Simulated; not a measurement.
The compound is ZrS2 (1T sheet).

The cell holds 3 atoms: 1 Zr and 2 S. Cell: a = 3.635 Å, b = 3.635 Å, c = 29.617 Å, α = 90.0°, β = 90.0°, γ = 120.0°. Vacuum lies along c.

```xyz
3
Lattice="0.0000 2.5701 2.5701 2.5701 -2.5701 0.0000 17.0995 17.0995 -17.0995" Properties=species:S:1:pos:R:3
Zr    5.4584    5.4584   -5.4584
S     8.0074    5.4373   -5.4373
S     5.4796    5.4796   -2.9095
```

The structure was relaxed with PBEsol. The structure was generated from a model, not taken from a measurement. The runs that relaxed it are not among those shown. The program's search for lower electronic states was switched off, so nothing shows that the state found is the lowest. PAW set soft_2, made with PBE.

A constrained-RPA run (non-magnetic PBEsol; Zr t2g + anion p, bands v6 to c3, 6×6×1 mesh, medium accuracy) builds 9 functions on bands 8.2 eV wide, with 12.0 electrons in the window. The bare on-site interaction is 11.2 eV and the bare J 0.44 eV.

**Question.** Estimate U, U′ and J.

On the Zr t2g shell, U = 4.95 eV (44 % of the bare value), U′ = 4.26 eV, J = 0.33 eV.

The parent state is non-magnetic and the interaction static (zero frequency); U depends on the window and the orbitals, so it belongs to this model alone. A window that holds the anion p bands defines a model with explicit ligands; its U belongs to that model and is not the U of DFT+U.

Cost of the run (SCF and constrained RPA, PBEsol, ZrS2, 3 atoms, k-mesh 6×6×1, cutoff 420 eV, screening k-mesh 6×6×1): 4.2 min of wall time on 4 threads of Arm Neoverse V2, shared host.

[Paths, hosts, dates, memory and timing lines, banners, echoed tables and standing remarks are left out of the program output.]

[Logs are printed without paths, hosts, clocks, repeated set-up lines and the standing remarks that a program may print on its own settings, such as how far it seeks lower states.]

[Runs of the session that timed out or met a known fault of the program may be left out.]

[Hosts, paths, dates, database ids (printed as entryN), source tags and the programs' standing remarks are cut or masked in the printed files.]
